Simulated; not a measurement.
## Hf2CO2 (MXene monolayer): converging the G0W0 gap

Aim: see how the G0W0 gap of Hf2CO2 (MXene monolayer) on PBE moves with empty bands and screening cutoff, and what each rung costs.

Method: G0W0 on PBE, plane waves, PAW; PAW set soft_1.

## (1) The starting structure

The cell holds 5 atoms: 1 C, 2 Hf and 2 O. Cell: a = 3.275 Å, b = 3.275 Å, c = 32.500 Å, α = 90.0°, β = 90.0°, γ = 120.0°. It derives from C1Hf2O2. Vacuum lies along c.

The structure was relaxed with PBE. The runs that relaxed it are not among those shown. Spin-orbit coupling is left out unless a step names it. The Coulomb interaction is cut off across the vacuum.

## (2) 73 empty bands, screening to 22.5 eV

G0W0 replaces the xc potential by the self-energy, built once from these orbitals. Only a window of levels is corrected, while the sums run over the empty bands that the input names. This step takes PAW set soft_1 files.

File input.yaml:

```yaml
crystal:
  lattice:
    - [3.2745660404, 0.0, 0.0]
    - [-1.6372830202, 2.8358573773, 0.0]
    - [0.0, 0.0, 32.5]
  atoms:
    - { symbol: C, position: [0.0, 0.0, 0.5] }
    - { symbol: Hf, position: [0.3333333333, 0.6666666667, 0.5424288246] }
    - { symbol: Hf, position: [0.6666666667, 0.3333333333, 0.4575711754] }
    - { symbol: O, position: [0.6666666667, 0.3333333333, 0.5711778524] }
    - { symbol: O, position: [0.3333333333, 0.6666666667, 0.4288221476] }
  periodic: [true, true, false]
kpoints:
  mp_grid: { grid: [9, 9, 1] }
hamiltonian:
  xc: pbe
  pseudopotentials: { kind: paw, paw: { folder: soft_1 } }
scf:
  occupations: { method: fixed }
gw:
  n_empty_bands: 73
  ecut_chi: 22.5
  qp_bands: [v2, c2]
  qp_kpoints: band_edges
  screening: { model: contour_deformation }
```

Run with:

```console
dft run input.yaml --threads 2 --pin off --max-ram 73728MiB --backend cuda --events-out ev --progress --plain --runs-dir out --devices 1 --max-vram 13GiB
```

Numbers of over 12 decimals in the logs are rounded to 6 here.

The program printed:

```text
GPUs: using 1 of 1 available (devices: 1).
Engine: dft, x86_64-unknown-linux-gnu
Pseudopotentials: kind: paw
Pseudopotential: C, paw, valence charge 4, recommended cutoff 420 eV (normal), soft_1/C.paw
Pseudopotential: Hf, paw, valence charge 26, recommended cutoff 420 eV (normal), soft_1/Hf.paw
Pseudopotential: O, paw, valence charge 6, recommended cutoff 420 eV (normal), soft_1/O.paw
Functional definition: PBE
  parameter kappa = 0.804
  parameter beta = 0.066725
  exchange = pbe_x(kappa = kappa, mu = beta*pi^2/3)
  correlation = pbe_c(beta = beta)
device memory: the entry about to start is reckoned to put 2.9 GiB on a device that reports 56.0 GiB free (of which the cap on the GPU budget leaves the run 13.0 GiB)
GPU FFT provider: cuFFT
GPU libraries: cuBLAS 13.8.2, cuFFT 12.4.0, cuSOLVER 12.3.4
Crystal: 5 atoms, lattice volume = 301.802 Å³
Basis set: ecut = 420 eV, 6049 PW (Γ)
Bands: 41, of which v1, the nominal top of the filled ones, is band 34 counted from 1 (33 counted from 0)
Symmetry: 12 space group operations
Space group: P-3m1 (ITA 164), of the structure as read, at distance tolerance 6.7e-5 Å
k-points: 12 of 81
Non-local potential: C, projectors of the file, l = 0: 2, l = 1: 2, l = 2: 1
Non-local potential: Hf, projectors of the file, l = 0: 3, l = 1: 2, l = 2: 2, l = 3: 3
Non-local potential: O, projectors of the file, l = 0: 2, l = 1: 2, l = 2: 1
PAW form: soft (Blöchl's): semilocal exchange-correlation on the pseudo side does not see the compensation charge
PAW one-centre angular grid: C, 110 points (default); XC on 64 Gauss nodes
PAW one-centre angular grid: Hf, 590 points (default); XC on 64 Gauss nodes
PAW one-centre angular grid: O, 110 points (default); XC on 64 Gauss nodes
Initial density: superposition of atomic densities (neutral atoms: chi_scale 0, normalization atom)
Initial wavefunctions: pseudopotential atomic-orbital guess
GPU buffer pool allocated for 129600 grid points (all kernels)
GPU transforms: local potential and band sums: pruned to the plane-wave sphere, on 24×24×225
Functional: x = pbe(κ = 0.804, μ = 0.219515), c = pbe(β = 0.066725)
SCF iter   1: F=—  HF=-32843.032787 eV  |F-HF|=—  |Δ(HF+E_count)|=         —  Δρ=7.94e-2  dr2=2.40e1  ethr=3.10e-3  ⟨swp⟩=6.2  Hψ=2376  notcnv=0  defer=57
preconditioner: auto → Resta (q_TF=auto, 2.128 Å⁻¹)  ε∞=2.0  [insulator: Δε(μ)=3.229 eV  Ē_g=17.342 eV  n_scr=22 (ndim 8)  ℏωp=17.1 eV  f_vac=0.761  ε∞_Penn≈2.0  vacuum switching on, ρ_ref=2.2e-2 e/Å³]
SCF iter   2: F=—  HF=-32837.406207 eV  |F-HF|=—  |Δ(HF+E_count)|=    5.63e0  Δρ=4.18e-2  dr2=3.50e0  ethr=3.10e-3  ⟨swp⟩=5.0  Hψ=1619  notcnv=0  defer=54
SCF iter   3: F=—  HF=-32836.669091 eV  |F-HF|=—  |Δ(HF+E_count)|=   7.37e-1  Δρ=1.22e-2  dr2=4.20e-1  ethr=3.10e-3  ⟨swp⟩=2.8  Hψ=983  notcnv=0  defer=52
SCF iter   4: F=—  HF=-32836.619842 eV  |F-HF|=—  |Δ(HF+E_count)|=   4.92e-2  Δρ=8.38e-3  dr2=1.74e-1  ethr=6.18e-4  ⟨swp⟩=3.8  Hψ=1326  notcnv=0  defer=58
SCF iter   5: F=—  HF=-32836.602363 eV  |F-HF|=—  |Δ(HF+E_count)|=   1.75e-2  Δρ=1.48e-3  dr2=6.37e-3  ethr=2.55e-4  ⟨swp⟩=3.8  Hψ=888  notcnv=0  defer=59
SCF iter   6: F=—  HF=-32836.600478 eV  |F-HF|=—  |Δ(HF+E_count)|=   1.88e-3  Δρ=6.93e-4  dr2=9.54e-4  ethr=9.37e-6  ⟨swp⟩=4.1  Hψ=1411  notcnv=0  defer=59
SCF iter   7: F=—  HF=-32836.600576 eV  |F-HF|=—  |Δ(HF+E_count)|=   9.76e-5  Δρ=2.58e-4  dr2=2.87e-4  ethr=1.40e-6  ⟨swp⟩=2.8  Hψ=1021  notcnv=0  defer=59
SCF iter   8: F=—  HF=-32836.600540 eV  |F-HF|=—  |Δ(HF+E_count)|=   3.58e-5  Δρ=9.08e-5  dr2=3.08e-5  ethr=4.22e-7  ⟨swp⟩=3.2  Hψ=964  notcnv=0  defer=59
SCF iter   9: F=—  HF=-32836.600543 eV  |F-HF|=—  |Δ(HF+E_count)|=   3.27e-6  Δρ=2.01e-5  dr2=9.68e-7  ethr=4.53e-8  ⟨swp⟩=4.1  Hψ=1284  notcnv=0  defer=57
SCF iter  10: F=—  HF=-32836.600543 eV  |F-HF|=—  |Δ(HF+E_count)|=   4.48e-7  Δρ=4.83e-6  dr2=4.72e-8  ethr=1.47e-10  ⟨swp⟩=21.9  Hψ=4558  notcnv=0
SCF iter  11: F=-32836.600543 eV  HF=-32836.600543 eV  |F-HF|=2.40e-9  |Δ(HF+E_count)|=   2.67e-8  Δρ=1.01e-6  dr2=2.63e-9  ethr=6.95e-11  ⟨swp⟩=5.8  Hψ=1661  notcnv=0
SCF 1 converged in 11 iterations: F = -32836.600543 eV  dr2 = 2.63e-9
  greatest PAW one-centre occupation: 0.999 electrons in one spin orbital (limit 2), on the Hf atom at site 2 (counted from 0), in its partial waves of l = 0
device memory: the entry about to start is reckoned to put 3.7 GiB (of the 3.7 GiB reckoned in all, the device holds 0.1 GiB already) on a device that reports 55.0 GiB free (of which the cap on the GPU budget leaves the run 12.9 GiB)
NSCF: frozen V_eff on 12 k-points
the band table was solved once the SCF had ended and its energy, with any forces and stress, was formed, with the checks that follow a solve (2999 applications of the Hamiltonian). They found nothing against the state; the energy, forces and stress were not computed again (output.eigenvalues in the input reference)
device memory: the entry about to start is reckoned to put 2.8 GiB on a device that reports 55.1 GiB free (of which the cap on the GPU budget leaves the run 13.0 GiB)
NSCF: frozen V_eff on 12 k-points
G₀W₀ screening: q 1/12
[... further progress lines ...]
device memory: the entry about to start is reckoned to put 1.2 GiB on a device that reports 54.1 GiB free (of which the cap on the GPU budget leaves the run 13.0 GiB)
NSCF: frozen V_eff on 1 k-points
SCF converged after 11 iterations
Free energy (F): -32836.600543 eV
Harris-Foulkes:  -32836.600543 eV  (|F-HF|=2.40e-9)
Internal energy: -32836.600543 eV  (E = F + TS)
E sigma→0 (E₀):  -32836.600543 eV
Fermi energy:    -5.337070 eV
--- Per-component energies (eV) ---
  E_band       = -1461.899788
  E_kinetic    = 1233.491780
  E_local      = -296353.517222  (includes V_loc(G=0)·N_el)
  E_nonlocal   = 253.064767
  E_hartree    = 147187.087247
  E_xc         = -723.012409
  E_vxc        = -750.005998  (∫ρ·V_xc dr)
  E_paw        = -15823.596944  (= ΣΔE_a)
  E_vpaw       = -219.111247  (= ΣTr[D̂ρ^β])
  E_aug_tail   = 0.001622  (compensation charges beyond the density's cutoff)
  E_ewald      = 131389.880616
  E_smearing   = -0.000000  (= −TS)
  E_closure    = 0.000000  (closes the sum)
  Σ components = -32836.600543   (vs F -32836.600543, Δ=0.00e0)
--- Band table (eV; the first three rows and the last of 12) ---
  k-point 0: bands = [... 30 lower, -9.5764, -6.7191, -5.3371, -5.3371, -3.0973, -3.0973, -2.7466, -1.4418 (-1.4418°), ... 3 higher]
  k-point 1: bands = [... 30 lower, -9.3770, -6.4975, -6.2576, -5.7406, -3.2767, -2.5909, -2.4715, -1.3859 (-1.3859°), ... 3 higher]
  k-point 2: bands = [... 30 lower, -9.1838, -7.6099, -6.4120, -6.2881, -3.7550, -1.9435, -1.8664, -1.1890, ... 3 higher]
  k-point 11: bands = [... 30 lower, -9.2183, -7.8028, -7.7569, -7.7569, -2.7690, -1.7846, -1.7846, -0.8678, ... 3 higher]
  ° read free of the cell's end (the report's vacuum.weakly_bound_levels)
--- G₀W₀: contour deformation, 7 samples at zero and on the imaginary axis and 2 off it, 81 q-points, 73 empty bands' worth ---
  eigenvalues of the whole cell's RPA ε∞ on this k-mesh (on a slab, of 1 + 4πα/V) = 1.1660, 3.1849, 3.1849; static W/v taken at q = 0 is 0.521826
  gw.qp_kpoints: band_edges: 8 of 12 stored k-points solved, in 1 pass; an edge of the gap read off the rows below is read off those points alone
    valence top: of the k-points left out ik 5 came nearest to being solved in a further pass, in band 34 (counted from 1, as in the quasiparticle table): it holds the edge there only if its correction is more favourable than any solved in that band by at least 0.905 eV; those differ by 0.354 eV
    conduction bottom: of the k-points left out ik 7 came nearest to being solved in a further pass, in band 35 (counted from 1, as in the quasiparticle table): it holds the edge there only if its correction is more favourable than any solved in that band by at least 0.562 eV; those differ by 0.309 eV
    ik  band        ε_KS         Σx   Σc(E_QP)       V_xc       Z   E_QP_lin       E_QP  E_QP is
     0    33     -5.3371   -19.6780     2.2902   -17.6636  0.7702    -5.0627    -5.0612  root
     0    34     -5.3371   -19.6780     2.2902   -17.6636  0.7702    -5.0627    -5.0612  root
     0    35     -3.0973   -11.6656    -3.7805   -16.8287  0.7710    -1.6383    -1.7148  root
     0    36     -3.0973   -11.6656    -3.7805   -16.8287  0.7710    -1.6383    -1.7148  root
     1    33     -6.2576   -19.2121     2.4169   -16.9277  0.7590    -6.1257    -6.1251  root
     1    34     -5.7406   -19.0325     2.1819   -17.1208  0.7670    -5.4719    -5.4704  root
     1    35     -3.2767   -11.7691    -3.5822   -16.6286  0.7717    -1.9367    -1.9994  root
     1    36     -2.5909   -12.1097    -3.8391   -17.3367  0.7622    -1.1153    -1.2030  root
     2    33     -6.4120   -21.3896     3.0978   -18.2089  0.7566    -6.4949    -6.4948  root
     2    34     -6.2881   -18.6753     2.3345   -16.5859  0.7599    -6.0446    -6.0429  root
     2    35     -3.7550   -12.1649    -3.2412   -16.5993  0.7741    -2.5125    -2.5619  root
     2    36     -1.9435   -11.2018    -4.0405   -16.6005  0.7599    -0.5050    -0.5854  root
     3    33     -6.7773   -20.7073     3.1130   -17.5597  0.7518    -6.8121    -6.8120  root
     3    34     -6.5174   -18.9028     2.5433   -16.5768  0.7598    -6.3008    -6.3001  root
     3    35     -4.1043   -12.5762    -2.9493   -16.6430  0.7749    -2.9470    -2.9868  root
     3    36     -1.7391   -11.0728    -4.3391   -16.8068  0.7463    -0.2835    -0.3442  root
     4    33     -6.8382   -20.9035     3.2306   -17.6225  0.7510    -6.8887    -6.8886  root
     4    34     -6.5037   -19.3567     2.6814   -16.8626  0.7597    -6.3170    -6.3164  root
     4    35     -4.3214   -12.7819    -2.7944   -16.6497  0.7756    -3.2134    -3.2480  root
     4    36     -1.8039   -11.2033    -4.3591   -16.9484  0.7344    -0.3805    -0.4179  root
     6    33     -6.9266   -18.5972     2.5236   -16.2444  0.7511    -6.7564    -6.7559  root
     6    34     -6.5979   -21.1251     3.1562   -17.9207  0.7543    -6.6461    -6.6460  root
     6    35     -3.5573   -12.1356    -3.3335   -16.7048  0.7708    -2.2640    -2.3215  root
     6    36     -2.0719   -12.1187    -3.8631   -17.3424  0.7547    -0.6258    -0.7114  root
     8    33     -7.0316   -19.4702     2.8435   -16.7193  0.7493    -6.9392    -6.9389  root
     8    34     -6.9151   -21.1915     3.3188   -17.7946  0.7509    -6.9934    -6.9931  root
     8    35     -3.8392   -12.6566    -2.9912   -16.8089  0.7712    -2.6309    -2.6781  root
     8    36     -1.7425   -11.2315    -4.3531   -16.9811  0.7458    -0.2830    -0.3460  root
    10    33     -7.6557   -20.4530     3.3538   -17.0419  0.7331    -7.7131    -7.7129  root
    10    34     -7.2917   -20.8371     3.3656   -17.3983  0.7434    -7.3650    -7.3648  root
    10    35     -3.0998   -12.0141    -3.6364   -16.9307  0.7648    -1.7480    -1.8196  root
    10    36     -1.8093   -11.3325    -4.2454   -16.9569  0.7489    -0.3425    -0.4303  root
```

Run time: 24 s. Hardware: 1 × NVIDIA H100 80GB HBM3 (shared by 6 runs) with 2 threads of AMD EPYC 7R13 (Zen 3), shared host; peak memory 1.2 GiB; 33 s of CPU time.

Reading the cycles: dr2 is the Hartree energy of the density residual (eV), the measure of convergence; HF is the Harris–Foulkes estimate of the energy, which meets the free energy F at convergence.

This step gave:

- bands summed: 107
- plane waves in the screening matrix: 91
- q-points in the mesh: 81
- G0W0 gap on the mesh: 1.813 eV
- k of the valence top: 0, 0, 0
- k of the conduction bottom: 0, 0.4444, 0
- starting gap on the mesh: 1.016 eV
- Z at the valence top: 0.7702
- Z at the conduction bottom: 0.7756
- least direct G0W0 gap on the computed points: 3.068 eV

The gap on the mesh goes from 1.02 eV to 1.81 eV, a correction of +0.80 eV. Between the two edge states, bare exchange in place of the xc potential would open the gap by 5.88 eV, and correlation takes back 5.08 eV.

## (3) 206 empty bands, screening to 45 eV

Another rung: the empty bands reach about as high as the screening cutoff, so the two stay in balance.

Edit input.yaml of step 2 so:

```diff
@@ -20,4 +20,4 @@
 gw:
-  n_empty_bands: 73
-  ecut_chi: 22.5
+  n_empty_bands: 206
+  ecut_chi: 45.0
   qp_bands: [v2, c2]
```

The program printed:

```text
GPUs: using 1 of 1 available (devices: 1).
[...]
GPU FFT provider: cuFFT
GPU libraries: cuBLAS 13.8.2, cuFFT 12.4.0, cuSOLVER 12.3.4
Crystal: 5 atoms, lattice volume = 301.802 Å³
Basis set: ecut = 420 eV, 6049 PW (Γ)
Bands: 41, of which v1, the nominal top of the filled ones, is band 34 counted from 1 (33 counted from 0)
Symmetry: 12 space group operations
[...]
k-points: 12 of 81
[...]
GPU buffer pool allocated for 129600 grid points (all kernels)
[...]
SCF iter   1: F=—  HF=-32843.032787 eV  |F-HF|=—  |Δ(HF+E_count)|=         —  Δρ=7.94e-2  dr2=2.40e1  ethr=3.10e-3  ⟨swp⟩=6.2  Hψ=2376  notcnv=0  defer=57
[...]
SCF iter  11: F=-32836.600543 eV  HF=-32836.600543 eV  |F-HF|=2.40e-9  |Δ(HF+E_count)|=   2.67e-8  Δρ=1.01e-6  dr2=2.63e-9  ethr=6.95e-11  ⟨swp⟩=5.8  Hψ=1661  notcnv=0
SCF 1 converged in 11 iterations: F = -32836.600543 eV  dr2 = 2.63e-9
[...]
NSCF: frozen V_eff on 12 k-points
[...]
G₀W₀ screening: q 1/12
[... further progress lines ...]
[...]
SCF converged after 11 iterations
Free energy (F): -32836.600543 eV
[...]
Internal energy: -32836.600543 eV  (E = F + TS)
E sigma→0 (E₀):  -32836.600543 eV
Fermi energy:    -5.337070 eV
[...]
--- Band table (eV; the first three rows and the last of 12) ---
  k-point 0: bands = [... 30 lower, -9.5764, -6.7191, -5.3371, -5.3371, -3.0973, -3.0973, -2.7466, -1.4418 (-1.4418°), ... 3 higher]
  k-point 1: bands = [... 30 lower, -9.3770, -6.4975, -6.2576, -5.7406, -3.2767, -2.5909, -2.4715, -1.3859 (-1.3859°), ... 3 higher]
  k-point 2: bands = [... 30 lower, -9.1838, -7.6099, -6.4120, -6.2881, -3.7550, -1.9435, -1.8664, -1.1890, ... 3 higher]
  k-point 11: bands = [... 30 lower, -9.2183, -7.8028, -7.7569, -7.7569, -2.7690, -1.7846, -1.7846, -0.8678, ... 3 higher]
  ° read free of the cell's end (the report's vacuum.weakly_bound_levels)
[...]
0    33     -5.3371   -19.6780     2.0635   -17.6636  0.7533    -5.2880    -5.2879  root
     0    34     -5.3371   -19.6780     2.0635   -17.6636  0.7533    -5.2880    -5.2879  root
     0    35     -3.0973   -11.6656    -4.1336   -16.8287  0.7645    -2.0318    -2.0679  root
     0    36     -3.0973   -11.6656    -4.1336   -16.8287  0.7645    -2.0318    -2.0679  root
     1    33     -6.2576   -19.2121     2.2021   -16.9277  0.7447    -6.3402    -6.3399  root
     1    34     -5.7406   -19.0325     1.9224   -17.1208  0.7519    -5.7299    -5.7299  root
     1    35     -3.2767   -11.7691    -3.8911   -16.6286  0.7638    -2.2768    -2.3083  root
     1    36     -2.5909   -12.1097    -4.1662   -17.3367  0.7544    -1.4865    -1.5300  root
[...]
10    33     -7.6557   -20.4530     3.2257   -17.0419  0.7186    -7.8421    -7.8410  root
    10    34     -7.2917   -20.8371     3.2246   -17.3983  0.7294    -7.5070    -7.5059  root
    10    35     -3.0998   -12.0141    -3.9044   -16.9307  0.7558    -2.0486    -2.0877  root
    10    36     -1.8093   -11.3325    -4.5662   -16.9569  0.7416    -0.7081    -0.7511  root
```

Run time: 33 s. Hardware: 1 × NVIDIA H100 80GB HBM3 (shared by 6 runs) with 2 threads; peak memory 1.5 GiB.

This step gave:

```yaml
bands_summed: 240
plane_waves_in_the_screening_matrix: 197
q_points_in_the_mesh: 81
g0w0_gap_on_the_mesh: 1.846 eV
k_of_the_valence_top: 0, 0, 0
k_of_the_conduction_bottom: 0, 0.4444, 0
starting_gap_on_the_mesh: 1.016 eV
z_at_the_valence_top: 0.7533
z_at_the_conduction_bottom: 0.7652
least_direct_g0w0_gap_on_the_computed_points: 3.140 eV
```

Against the run with 9×9×1 mesh, 73 empty bands, screening to 22.5 eV, PAW set soft_1 files, the gap moves by +0.03 eV.

## (4) 445 empty bands, screening to 75 eV

Edit input.yaml of step 3 so:

```diff
@@ -19,5 +19,6 @@
   occupations: { method: fixed }
+  convergence: { dr2_threshold: 1.0e-10 }
 gw:
-  n_empty_bands: 206
-  ecut_chi: 45.0
+  n_empty_bands: 445
+  ecut_chi: 75.0
   qp_bands: [v2, c2]
```

The program printed:

```text
GPUs: using 1 of 1 available (devices: 1).
[...]
GPU FFT provider: cuFFT
GPU libraries: cuBLAS 13.8.2, cuFFT 12.4.0, cuSOLVER 12.3.4
Crystal: 5 atoms, lattice volume = 301.802 Å³
Basis set: ecut = 420 eV, 6049 PW (Γ)
Bands: 41, of which v1, the nominal top of the filled ones, is band 34 counted from 1 (33 counted from 0)
Symmetry: 12 space group operations
[...]
k-points: 12 of 81
[...]
1    36     -2.5908   -12.1097    -4.3894   -17.3367  0.7493    -1.7283    -1.7533  root
[...]
10    33     -7.6556   -20.4530     3.0389   -17.0419  0.7124    -8.0328    -8.0277  root
    10    34     -7.2917   -20.8372     3.0267   -17.3984  0.7235    -7.7089    -7.7037  root
    10    35     -3.0997   -12.0142    -4.0985   -16.9307  0.7507    -2.2581    -2.2818  root
    10    36     -1.8093   -11.3325    -4.7781   -16.9569  0.7370    -0.9356    -0.9630  root
[key lines of the parts left out:]
SCF converged after 13 iterations
Free energy (F): -32836.600543 eV
Fermi energy:    -5.337027 eV
```

Run time: 73 s. Hardware: 1 × NVIDIA H100 80GB HBM3 (shared by 6 runs) with 2 threads; peak memory 2.2 GiB; 1.9 min of CPU time.

This step gave:

| Quantity | Value |
| --- | --- |
| bands summed | 479 |
| plane waves in the screening matrix | 435 |
| G0W0 gap on the mesh | 1.948 eV |
| k of the valence top | 0, 0, 0 |
| k of the conduction bottom | 0, 0.4444, 0 |
| starting gap on the mesh | 1.016 eV |
| least direct G0W0 gap on the computed points | 3.233 eV |

Against the run with 9×9×1 mesh, 206 empty bands, screening to 45 eV, PAW set soft_1 files, the gap moves by +0.10 eV.

## (5) 817 empty bands, screening to 112.5 eV

Edit input.yaml of step 4 so:

```diff
@@ -19,6 +19,5 @@
   occupations: { method: fixed }
-  convergence: { dr2_threshold: 1.0e-10 }
 gw:
-  n_empty_bands: 445
-  ecut_chi: 75.0
+  n_empty_bands: 817
+  ecut_chi: 112.5
   qp_bands: [v2, c2]
```

The program printed:

```text
GPUs: using 1 of 1 available (devices: 1).
[...]
GPU FFT provider: cuFFT
GPU libraries: cuBLAS 13.8.2, cuFFT 12.4.0, cuSOLVER 12.3.4
Crystal: 5 atoms, lattice volume = 301.802 Å³
Basis set: ecut = 420 eV, 6049 PW (Γ)
Bands: 41, of which v1, the nominal top of the filled ones, is band 34 counted from 1 (33 counted from 0)
Symmetry: 12 space group operations
[...]
k-points: 12 of 81
[...]
1    36     -2.5909   -12.1097    -4.5275   -17.3367  0.7468    -1.8744    -1.8913  root
[...]
10    33     -7.6557   -20.4530     2.8898   -17.0419  0.7082    -8.1869    -8.1769  root
    10    34     -7.2917   -20.8371     2.8663   -17.3983  0.7205    -7.8752    -7.8642  root
    10    35     -3.0998   -12.0141    -4.2326   -16.9307  0.7483    -2.4000    -2.4159  root
    10    36     -1.8093   -11.3325    -4.9139   -16.9569  0.7347    -1.0787    -1.0988  root
[key lines of the parts left out:]
SCF converged after 11 iterations
Free energy (F): -32836.600543 eV
Fermi energy:    -5.337070 eV
```

It took 2.7 min on 1 × NVIDIA H100 80GB HBM3 (shared by 6 runs) with 2 threads; peak memory 3.7 GiB.

This step gave:

| Quantity | Value |
| --- | --- |
| bands summed | 851 |
| plane waves in the screening matrix | 795 |
| G0W0 gap on the mesh | 2.019 eV |
| k of the valence top | 0, 0, 0 |
| k of the conduction bottom | 0, 0.4444, 0 |
| starting gap on the mesh | 1.016 eV |
| least direct G0W0 gap on the computed points | 3.284 eV |

Against the run with 9×9×1 mesh, 445 empty bands, screening to 75 eV, PAW set soft_1 files, the gap moves by +0.07 eV.

(Part 1 of 2 ends here.)

[Paths, hosts, dates, memory and timing lines, banners, echoed tables and standing remarks are left out of the program output.]

[Logs are printed without paths, hosts, clocks, repeated set-up lines and the standing remarks that a program may print on its own settings, such as how far it seeks lower states.]

[Runs of the session that timed out or met a known fault of the program may be left out.]

[Cells called generated may have been cut or substituted from an entry of the Crystallography Open Database or the Materials Project.]

[Hosts, paths, dates, database ids (printed as entryN), source tags and the programs' standing remarks are cut or masked in the printed files.]
